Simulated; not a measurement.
# Metal on semiconductor: Si/CoSi2

Wanted: barrier heights, local density of states and T(E) for Si/CoSi2. The semiconductor is Si diamond(111), undoped, with its far face capped by hydrogen, and the metal is CoSi2 fluorite(111), in direct contact. After relaxation the nearest pair at the metal is Si–Si at 2.38 Å, along the normal. The common net has a side of 3.868 Å, which strains the semiconductor by +0.0 % and the metal by +2.1 %, against typed lattice constants near PBE's. The first steps treat the bulk crystals alone.

Main program and level: unnamed code; PBE DFT, plane waves, PAW files, in the first sound run; inputs show where later runs differ.

Report form: the programs' logs are mostly left out.

**1. The starting structure**

Symmetry: Fd-3m, No. 227, cubic system. The conventional cell has a = 5.470 Å, b = 5.470 Å, c = 5.470 Å, α = 90.00°, β = 90.00°, γ = 90.00°. Nearest to Si lie 4 Si at 2.37 Å.

**2. The strained electrode, 6 atoms, electrode Si diamond(111)**

The electrode is held to the junction's net and relaxed along the normal; its spacing is used for the ideal lead layers.

input.yaml

```yaml
crystal:
  lattice:
    - [3.868, 0.0, 0.0]
    - [-1.934, 3.3497862618, 0.0]
    - [0.0, 0.0, 9.474102032]
  atoms:
    - { symbol: Si, position: [0.0, 0.0, 0.0] }
    - { symbol: Si, position: [0.0, 0.0, 0.25] }
    - { symbol: Si, position: [0.3333333333, 0.6666666667, 0.3333333333] }
    - { symbol: Si, position: [0.3333333333, 0.6666666667, 0.5833333333] }
    - { symbol: Si, position: [0.6666666667, 0.3333333333, 0.6666666667] }
    - { symbol: Si, position: [0.6666666667, 0.3333333333, 0.9166666667] }
kpoints:
  mp_grid: { grid: [12, 12, 3] }
scf:
  occupations: { method: fermi_dirac, width: 0.1 }
  max_iter: 150
hamiltonian:
  xc: pbe
relax:
  f_tol: 0.01
  max_steps: 40
  cell: { fix: [a, b, angles] }
```

Run with:

```bash
$ dft run input.yaml --threads 8 --pin off --max-ram 24576MiB --backend cpu --events-out ev --progress --plain --runs-dir out
```

The job ended after 1.6 s (8 threads of Arm Neoverse V2, shared host; peak memory 0.51 GiB; 11 s of CPU time).

Little changed from the start: no atom moved by 0.005 Å and no cell edge by 0.1 %.

Numbers from this step:

```yaml
free_energy: -3814.8612 eV
fermi_energy: 6.322 eV
pressure: 0.002930 GPa
```

**3. The strained electrode, 9 atoms, electrode CoSi2 fluorite(111)**

System of this step: CoSi2. It takes space group R-3m (No. 166, trigonal). The conventional cell has a = 3.868 Å, b = 3.868 Å, c = 9.150 Å, α = 90.00°, β = 90.00°, γ = 120.00°. Nearest to Si lie 4 Co at 2.29 to 2.36 Å. Nearest to Co lie 8 Si at 2.29 to 2.36 Å. Farther neighbours are not listed.

input.yaml, the sections that differ from step 2:

```yaml
crystal:
  lattice:
    - [3.868, 0.0, 0.0]
    - [-1.934, 3.3497862618, 0.0]
    - [0.0, 0.0, 9.150208531]
  atoms:
    - { symbol: Si, position: [0.0, 0.0, 0.0] }
    - { symbol: Co, position: [0.3333333333, 0.6666666667, 0.0833333333] }
    - { symbol: Si, position: [0.6666666667, 0.3333333333, 0.1666666667] }
    - { symbol: Si, position: [0.3333333333, 0.6666666667, 0.3333333333] }
    - { symbol: Co, position: [0.6666666667, 0.3333333333, 0.4166666667] }
    - { symbol: Si, position: [0.0, 0.0, 0.5] }
    - { symbol: Si, position: [0.6666666667, 0.3333333333, 0.6666666667] }
    - { symbol: Co, position: [0.0, 0.0, 0.75] }
    - { symbol: Si, position: [0.3333333333, 0.6666666667, 0.8333333333] }
# kpoints, scf, hamiltonian, relax: as in step 2
```

Elapsed: 14 s, on 8 threads; peak memory 0.72 GiB.

This run has no spin polarisation, although Co can carry a moment.

The steps of the relaxation:

| step | energy less that of the first step (eV) | largest force component (eV/Å) | pressure (GPa) | volume (Å³) |
| --- | --- | --- | --- | --- |
| 1 | 0.0000 | 0.3443 | -4.13 | 118.56 |
| 2 | -0.0192 | 0.2098 | -4.32 | 118.62 |
| 3 | -0.0307 | 0.0040 | -4.33 | 118.56 |
| 4 | -0.0308 | 0.0004 | -4.42 | 118.63 |
| 5* | -0.0308 | 0.0004 | -4.42 | 118.63 |
| 6 | -0.0308 | 0.0001 | -4.45 | 118.65 |
| 7* | -0.0308 | 0.0001 | -4.45 | 118.65 |

Relaxation steps marked * repeat the geometry before them on a plane-wave basis chosen anew for their cell, so energy and pressure can jump there.

Forces are held to the 36 operations that the run works with; a distortion that breaks them can't arise in this run.

| conventional cell, symmetrised | before | after | change |
| --- | --- | --- | --- |
| a (Å) | 3.868 | 3.868 | -0.0 % |
| b (Å) | 3.868 | 3.868 | -0.0 % |
| c (Å) | 9.150 | 9.157 | +0.1 % |
| volume (Å³/atom) | 13.17 | 13.18 | +0.1 % |

The atoms that moved most (Å, as changes of fractional coordinates times the final cell):

| atom | dx | dy | dz | length |
| --- | --- | --- | --- | --- |
| Si6 | 0.000 | 0.000 | -0.029 | 0.029 |
| Si9 | 0.000 | 0.000 | -0.029 | 0.029 |
| Si3 | 0.000 | 0.000 | -0.029 | 0.029 |
| Si7 | 0.000 | 0.000 | 0.029 | 0.029 |
| Si1 | 0.000 | 0.000 | 0.029 | 0.029 |
| Si4 | 0.000 | 0.000 | 0.029 | 0.029 |

Final coordinates:

```cif
data_structure
_symmetry_space_group_name_H-M 'P 1'
_symmetry_Int_Tables_number 1
_cell_length_a 3.8680
_cell_length_b 3.8680
_cell_length_c 9.1574
_cell_angle_alpha 90.000
_cell_angle_beta 90.000
_cell_angle_gamma 120.000
_cell_volume 118.65
loop_
_atom_site_label
_atom_site_type_symbol
_atom_site_fract_x
_atom_site_fract_y
_atom_site_fract_z
_atom_site_occupancy
Si1 Si 0.00000 0.00000 0.00321 1
Co2 Co 0.33333 0.66667 0.08333 1
Si3 Si 0.66667 0.33333 0.16346 1
Si4 Si 0.33333 0.66667 0.33654 1
Co5 Co 0.66667 0.33333 0.41667 1
Si6 Si 0.00000 0.00000 0.49679 1
Si7 Si 0.66667 0.33333 0.66987 1
Co8 Co 0.00000 0.00000 0.75000 1
Si9 Si 0.33333 0.66667 0.83013 1
```

This step gave:

```
free energy  : -19197.5017 eV
Fermi energy : 12.41 eV
pressure     : -4.446 GPa
```

The relaxation ends with a largest force component of 1.3e-4 eV/Å.

**4. Relaxing the interfaces**

System of this step: Si/CoSi2. The cell holds 18 atoms: 15 Si, 2 Co and 1 H. Its edges and angles: a = 3.868 Å, b = 3.868 Å, c = 38.564 Å, α = 90.0°, β = 90.0°, γ = 120.0°. Vacuum lies along c.

The bonds at the contact set its dipole, and with it the barrier heights, so the interface is relaxed first in a short slab. The dipole correction removes the field between the unlike outer faces.

input.yaml

```yaml
crystal:
  lattice:
    - [3.868, 0.0, 0.0]
    - [-1.934, 3.3497862618, 0.0]
    - [0.0, 0.0, 38.563739936]
  atoms:
    - { symbol: Si, position: [0.0, 0.0, 0.2074487592] }
    - { symbol: Si, position: [0.33333333, 0.66666667, 0.2279215791] }
    - { symbol: Si, position: [0.33333333, 0.66666667, 0.2893400388] }
    - { symbol: Si, position: [0.66666667, 0.33333333, 0.3098128587] }
    - { symbol: Si, position: [0.66666667, 0.33333333, 0.3712313185] }
    - { symbol: Si, position: [0.0, 0.0, 0.3917041384] }
    - { symbol: Si, position: [0.0, 0.0, 0.4505677238] }
    - { symbol: Si, position: [0.33333333, 0.66666667, 0.4710405437] }
    - { symbol: Si, position: [0.33333333, 0.66666667, 0.5324590034] }
    - { symbol: Si, position: [0.66666667, 0.33333333, 0.5529318233] }
    - { symbol: Si, position: [0.66666667, 0.33333333, 0.6143502831] }
    - { symbol: Si, position: [0.0, 0.0, 0.634823103] }
    - { symbol: Si, position: [0.0, 0.0, 0.6936866884] }
    - { symbol: Co, position: [0.33333333, 0.66666667, 0.7134595989] }
    - { symbol: Si, position: [0.66666667, 0.33333333, 0.7332325094] }
    - { symbol: Si, position: [0.33333333, 0.66666667, 0.7727783303] }
    - { symbol: Co, position: [0.66666667, 0.33333333, 0.7925512408] }
    - { symbol: H, position: [0.0, 0.0, 0.1685521169] }
kpoints:
  mp_grid: { grid: [8, 8, 1] }
scf:
  occupations: { method: fermi_dirac, width: 0.1 }
  max_iter: 150
hamiltonian:
  xc: pbe
efield:
  axis: 3
  dipole_correction: true
relax:
  f_tol: 0.04
  max_steps: 60
output:
  forces: true
```

Elapsed: 23 s, on 8 threads; peak memory 1.5 GiB; 2.9 min of CPU time.

Step by step:

| step | energy less that of the first step (eV) | largest force component (eV/Å) |
| --- | --- | --- |
| 1 | 0.0000 | 1.6471 |
| 2 | -0.2419 | 0.8648 |
| 3 | -0.3245 | 0.2374 |
| 4 | -0.3328 | 0.1207 |
| 5 | -0.3346 | 0.0066 |

Forces are held to the 6 operations that the run works with; a distortion that breaks them can't arise in this run.

The atoms that moved most (Å):

| atom | dx | dy | dz | length |
| --- | --- | --- | --- | --- |
| Co17 | 0.000 | 0.000 | -0.218 | 0.218 |
| Si13 | 0.000 | 0.000 | 0.162 | 0.162 |
| Si15 | 0.000 | 0.000 | -0.128 | 0.128 |
| Si7 | 0.000 | 0.000 | 0.061 | 0.061 |
| Si9 | 0.000 | 0.000 | 0.060 | 0.060 |
| Si8 | 0.000 | 0.000 | 0.059 | 0.059 |
| Si11 | 0.000 | 0.000 | 0.059 | 0.059 |
| Si10 | 0.000 | 0.000 | 0.058 | 0.058 |

Final coordinates:

```cif
data_structure
_symmetry_space_group_name_H-M 'P 1'
_symmetry_Int_Tables_number 1
_cell_length_a 3.8680
_cell_length_b 3.8680
_cell_length_c 38.5637
_cell_angle_alpha 90.000
_cell_angle_beta 90.000
_cell_angle_gamma 120.000
_cell_volume 499.67
loop_
_atom_site_label
_atom_site_type_symbol
_atom_site_fract_x
_atom_site_fract_y
_atom_site_fract_z
_atom_site_occupancy
Si1 Si 0.00000 0.00000 0.20737 1
Si2 Si 0.33333 0.66667 0.22712 1
Si3 Si 0.33333 0.66667 0.28846 1
Si4 Si 0.66667 0.33333 0.30894 1
Si5 Si 0.66667 0.33333 0.37034 1
Si6 Si 0.00000 0.00000 0.39077 1
Si7 Si 0.00000 0.00000 0.45216 1
Si8 Si 0.33333 0.66667 0.47258 1
Si9 Si 0.33333 0.66667 0.53401 1
Si10 Si 0.66667 0.33333 0.55444 1
Si11 Si 0.66667 0.33333 0.61587 1
Si12 Si 0.00000 0.00000 0.63614 1
Si13 Si 0.00000 0.00000 0.69790 1
Co14 Co 0.33333 0.66667 0.71333 1
Si15 Si 0.66667 0.33333 0.72990 1
Si16 Si 0.33333 0.66667 0.77336 1
Co17 Co 0.66667 0.33333 0.78689 1
H18 H 0.00000 0.00000 0.16834 1
```

This step gave:

* free energy: -19804.9628 eV
* Fermi energy: 3.209 eV

The largest force component on a free atom ends at 0.0066 eV/Å. At one or more of this run's solves the program warned of density in the dipole ramp over its bound, where dipole, forces and levels can be off.

**5. The contact's transmission, atomic planes in the barrier 6, gap between the electrodes 11.84 Å**

This step: PBE DFT, plane waves, PAW files; ballistic transmission by layer matching between semi-infinite leads.

System of this step: Si/CoSi2. The cell holds 54 atoms: 44 Si, 9 Co and 1 H. Cell: a = 3.868 Å, b = 3.868 Å, c = 96.207 Å, α = 90.0°, β = 90.0°, γ = 120.0°. Regions: left electrode, 20 atoms (20 Si); barrier, 6 atoms (6 Si); right electrode, 27 atoms (18 Si and 9 Co). Vacuum lies along c.

The semiconductor is one lead and the metal the other. The lead's open channels mark its band edges against the Fermi level.

input.yaml

```yaml
crystal:
  lattice:
    - [3.868, 0.0, 0.0]
    - [-1.934, 3.3497862618, 0.0]
    - [0.0, 0.0, 96.207361623]
  atoms:
    - { symbol: Si, position: [0.66666667, 0.33333333, 0.1611103323] }
    - { symbol: Si, position: [0.0, 0.0, 0.1693166534] }
    - { symbol: Si, position: [0.0, 0.0, 0.1939356167] }
    - { symbol: Si, position: [0.33333333, 0.66666667, 0.2021419378] }
    - { symbol: Si, position: [0.33333333, 0.66666667, 0.2267609012] }
    - { symbol: Si, position: [0.66666667, 0.33333333, 0.2349672223] }
    - { symbol: Si, position: [0.66666667, 0.33333333, 0.2595861856] }
    - { symbol: Si, position: [0.0, 0.0, 0.2677925067] }
[... 42 atom lines left out ...]
    - { symbol: Si, position: [0.66666667, 0.33333333, 0.8392275608] }
    - { symbol: Co, position: [0.0, 0.0, 0.8468542755] }
    - { symbol: Si, position: [0.33333333, 0.66666667, 0.8544809902] }
    - { symbol: H, position: [0.66666667, 0.33333333, 0.1455190098] }
kpoints:
  mp_grid: { grid: [8, 8, 1] }
scf:
  occupations: { method: fermi_dirac, width: 0.1 }
  max_iter: 150
hamiltonian:
  xc: pbe
efield:
  axis: 3
  dipole_correction: true
output:
  transmission:
    kmesh: [12, 12]
    e_range: [-2.5, 2.5]
    de: 0.05
    leads: [[8, 10], [39, 42]]
  dos: { projected: true, e_range: [-6, 5], de: 0.05 }
  write_potential: true
  write_density: true
  volumetric_format: npy
  elf: true
```

Wall time 4.2 min (8 threads); peak memory 9.6 GiB.

This step gave:

```yaml
free_energy: -74137.4646 eV
fermi_energy: 4.908 eV
level_to_which_the_leads_are_filled: 0 eV from the Fermi level
transmission_at_the_fermi_level_a_spin_zone_mean: 0
channels_of_the_lower_lead: 0
channels_of_the_upper_lead: 1.271
potential_step_in_the_lower_lead: 2 meV
potential_step_in_the_upper_lead: 7.4 meV
work_function_upper_face: 4.958 eV
work_function_lower_face: 4.350 eV
dipole_along_the_normal: -0.04356 e·Å
dipole_s_counter_field: -0.006323 V/Å
```

One spin. The transmission, zone mean by energy, zero at the Fermi level:

energy (eV), transmission, zone mean and a bar:
```
   -2.400       0.53 ##############
   -2.200       0.48 #############
   -2.000       0.50 #############
   -1.800       0.48 #############
   -1.700       0.52 ##############
   -1.600       0.48 #############
   -1.400       0.29 ########
   -1.300       0.34 #########
   -1.200       0.19 #####
   -1.000       0.17 #####
   -0.800       0.10 ###
   -0.600       0.04 #
   -0.400       0.02 
   -0.200       0.00 
    0.000       0.00 
    0.200       0.00 
    0.400       0.00 
    0.600       0.02 
    0.800       0.00 
    1.000       0.03 #
    1.200       0.05 #
    1.400       0.05 #
    1.600       0.28 #######
    1.800       0.42 ###########
    2.000       0.67 ##################
    2.200       0.91 ########################
    2.400       1.12 ##############################
```

One spin. Table of open channels, zone mean by energy, zero at the Fermi level:

| energy (eV) | lower lead | upper lead |
| --- | --- | --- |
| -2.400 | 1.76 | 1.15 |
| -2.200 | 1.55 | 1.44 |
| -2.000 | 1.59 | 1.55 |
| -1.800 | 1.38 | 2.10 |
| -1.600 | 1.34 | 1.79 |
| -1.400 | 0.938 | 1.24 |
| -1.200 | 0.604 | 1.72 |
| -1.000 | 0.562 | 1.63 |
| -0.800 | 0.312 | 1.67 |
| -0.600 | 0.146 | 1.94 |
| -0.400 | 0.104 | 1.79 |
| -0.200 | 0 | 1.60 |
| 0.000 | 0 | 1.27 |
| 0.200 | 0 | 1.23 |
| 0.400 | 0.0417 | 0.979 |
| 0.600 | 0.208 | 0.986 |
| 0.800 | 0.417 | 0.681 |
| 1.000 | 0.667 | 0.597 |
| 1.200 | 0.861 | 0.639 |
| 1.400 | 1.19 | 0.569 |
| 1.600 | 1.40 | 0.965 |
| 1.800 | 1.99 | 0.965 |
| 2.000 | 2.19 | 1.22 |
| 2.200 | 2.19 | 1.56 |
| 2.400 | 2.03 | 1.83 |

Projected DOS an atom over height of the atomic layer and energy from the Fermi level. Layers: H Si Si Si Si Si Si Si Si Si Si Si Si Si Si Si Si Si Si Si Si Si Si Si Si Si Si Si Co Si Si Co Si Si Co Si Si Co Si Si Co Si Si Co Si Si Co Si Si Co Si Si Co Si; projections on atoms miss part of the total, and the computed bands can run out at the top of the range; a column is the mean of 4 neighbouring layers, the last of those left over.

Values in states/eV, 22 rows by 14 columns, each cell a mean:
```
0.06 0.07 0.07 0.07 0.07 0.07 0.06 0.05 0.05 0.04 0.05 0.06 0.07 0.06
0.25 0.26 0.27 0.26 0.27 0.27 0.31 0.28 0.30 0.30 0.29 0.29 0.37 0.36
0.41 0.47 0.46 0.48 0.47 0.47 0.48 0.45 0.50 0.52 0.49 0.51 0.50 0.46
0.61 0.70 0.76 0.74 0.74 0.73 0.62 0.40 0.36 0.34 0.35 0.33 0.28 0.27
0.45 0.50 0.46 0.48 0.47 0.49 0.49 0.28 0.28 0.27 0.26 0.32 0.38 0.34
0.51 0.59 0.60 0.58 0.59 0.58 0.53 0.45 0.53 0.55 0.54 0.52 0.45 0.33
0.41 0.65 0.63 0.62 0.63 0.62 0.45 0.41 0.41 0.40 0.44 0.41 0.38 0.48
0.17 0.30 0.29 0.29 0.29 0.29 0.23 0.16 0.15 0.14 0.14 0.14 0.17 0.54
0.05 0.13 0.15 0.14 0.14 0.12 0.16 0.19 0.16 0.14 0.16 0.14 0.15 0.35
0.00 0.01 0.02 0.02 0.02 0.02 0.19 0.35 0.24 0.26 0.29 0.27 0.27 0.52
0.01 0.01 0.02 0.02 0.02 0.02 0.11 0.52 0.46 0.48 0.57 0.47 0.48 1.00
0.09 0.13 0.15 0.15 0.15 0.14 0.22 1.03 0.76 0.74 1.09 0.75 0.68 1.18
0.23 0.35 0.35 0.33 0.35 0.35 0.35 1.72 0.88 0.90 1.60 0.88 0.95 2.48
0.45 0.63 0.61 0.62 0.61 0.63 0.51 2.20 1.26 1.24 2.24 1.23 1.24 1.91
0.57 0.67 0.67 0.68 0.67 0.67 0.64 1.07 0.61 0.61 0.99 0.64 0.61 1.29
0.60 0.73 0.74 0.72 0.74 0.74 0.72 0.75 0.55 0.55 0.75 0.56 0.54 0.87
0.51 0.60 0.59 0.60 0.58 0.58 0.57 0.62 0.59 0.60 0.72 0.57 0.61 0.66
0.47 0.61 0.60 0.59 0.59 0.61 0.53 0.81 0.94 0.94 1.08 0.94 0.93 0.61
0.56 0.46 0.48 0.49 0.49 0.46 0.44 0.72 0.54 0.54 0.54 0.55 0.51 0.32
0.13 0.16 0.16 0.16 0.15 0.15 0.24 0.39 0.37 0.37 0.36 0.38 0.36 0.21
0.10 0.15 0.15 0.14 0.15 0.15 0.21 0.28 0.27 0.28 0.25 0.27 0.30 0.17
0.15 0.21 0.20 0.22 0.21 0.21 0.24 0.25 0.26 0.25 0.23 0.26 0.26 0.16
```
Columns: height of the atomic layer (Å) from 16.1 to 81.8 (not evenly spaced); rows upwards: energy from the Fermi level (eV) from -6 to 5.

ELF in the ca plane at fractional y = 0.333, with atoms of Si and Co and H within 0.2 Å of it. It is the smooth field of the valence electrons, not physical close to the nuclei.

Values in units of 1e-1, 6 rows by 16 columns, each cell a mean:
```
 0.0  0.0  0.0  0.0  0.0  1.5  7.5  8.2  5.6  8.0  3.3  1.6  4.1  2.0  2.3  7.7
 0.0  0.0  0.0  0.0  0.1  4.3  9.8 10.0  6.2  4.3  2.4  0.3  0.6  0.3  1.7  4.5
 0.0  0.0  0.0  0.0  0.1  3.8  9.6  9.9  5.9  5.3  2.6  0.4  1.0  0.5  1.8  5.6
 0.0  0.0  0.0  0.0  0.0  0.7  5.1  6.0  5.2  8.2  3.5  2.5  5.9  3.2  2.6  7.8
 0.0  0.0  0.0  0.0  0.0  0.0  0.1  0.4  2.9  6.2  3.9  5.2  9.1  6.1  3.7  5.9
 0.0  0.0  0.0  0.0  0.0  0.0  0.6  1.1  3.5  7.0  3.8  4.6  8.7  5.5  3.4  6.6
```
Columns run along c (16.0 Å, from fractional 0.07 to 0.24 of the cell), rows up along a (3.9 Å). Atoms in or near the plane, at fractional coordinates: Si at (0.16, 0.67), Si at (0.23, 0.67), H at (0.15, 0.67).

Electrostatic potential energy in the ca plane at fractional y = 0.333, with atoms of Si and Co and H within 0.2 Å of it. With pseudopotentials it is smooth inside the atoms' cores, unlike the true potential.

Values in eV, 6 rows by 16 columns, each cell a mean:
```
  8   2 -10   3  -8  -1   7   7  -1  -8   3 -10   3  -7  -2   6
  8 -10 -49  -6 -42 -22   7   7 -22 -42  -8 -50 -10 -40 -25   7
  8  -6 -40  -3 -35 -16   7   7 -16 -35  -5 -42  -6 -33 -19   7
  7   4  -1   5   0   2   7   7   2   0   4  -1   4   0   2   6
  6   2   5   8   6   3   6   4   1   6   3   3   3   6   3   2
  6   3   5   8   6   3   6   4   2   5   4   3   3   6   3   3
```
Columns run along c (16.0 Å, from fractional 0.51 to 0.67 of the cell; values clipped at the 3rd and 97th percentile), rows up along a (3.9 Å). Atoms in or near the plane, at fractional coordinates: Si at (0.53, 0.67), Si at (0.55, 0.67), Si at (0.60, 0.67), Co at (0.62, 0.67), Si at (0.65, 0.67).

Valence density in the ca plane at fractional y = 0.333, with atoms of Si and Co and H within 0.2 Å of it. It is the smooth field of the valence electrons, not physical close to the nuclei.

Ten steps, logarithmic in the rise over the least value, from '0' (0 e/Å³) to '9' (33 e/Å³), each cell a mean:
```
00001111000011110000001111111112111111111100
00001111111111110000001111111235421111111000
00001100111100110000001100111379842110011000
00001100111100110000001100111379842110011000
00001111111111110000001111111246521111111000
00001111100111110000001111111112211111111100
00001110000001110000011111000111111001111110
00001100000000100000111111000111110000111111
00000100000000100000111111000111110000111111
00001110000001110000011111000111111001111111
```
Columns run along c (16.0 Å, from fractional 0.51 to 0.67 of the cell), rows up along a (3.9 Å). Atoms in or near the plane, at fractional coordinates: Si at (0.53, 0.67), Si at (0.55, 0.67), Si at (0.60, 0.67), Co at (0.62, 0.67), Si at (0.65, 0.67).

The semiconductor's channels close between -0.30 and +0.35 eV. In the worse lead the potential repeats within 7.4 meV, which the program lets pass.

(Part 1 of 2 ends here.)

[Logs are printed without paths, hosts, clocks, repeated set-up lines and the standing remarks that a program may print on its own settings, such as how far it seeks lower states.]

[Hosts, paths, dates, database ids (printed as entryN), source tags and the programs' standing remarks are cut or masked in the printed files.]
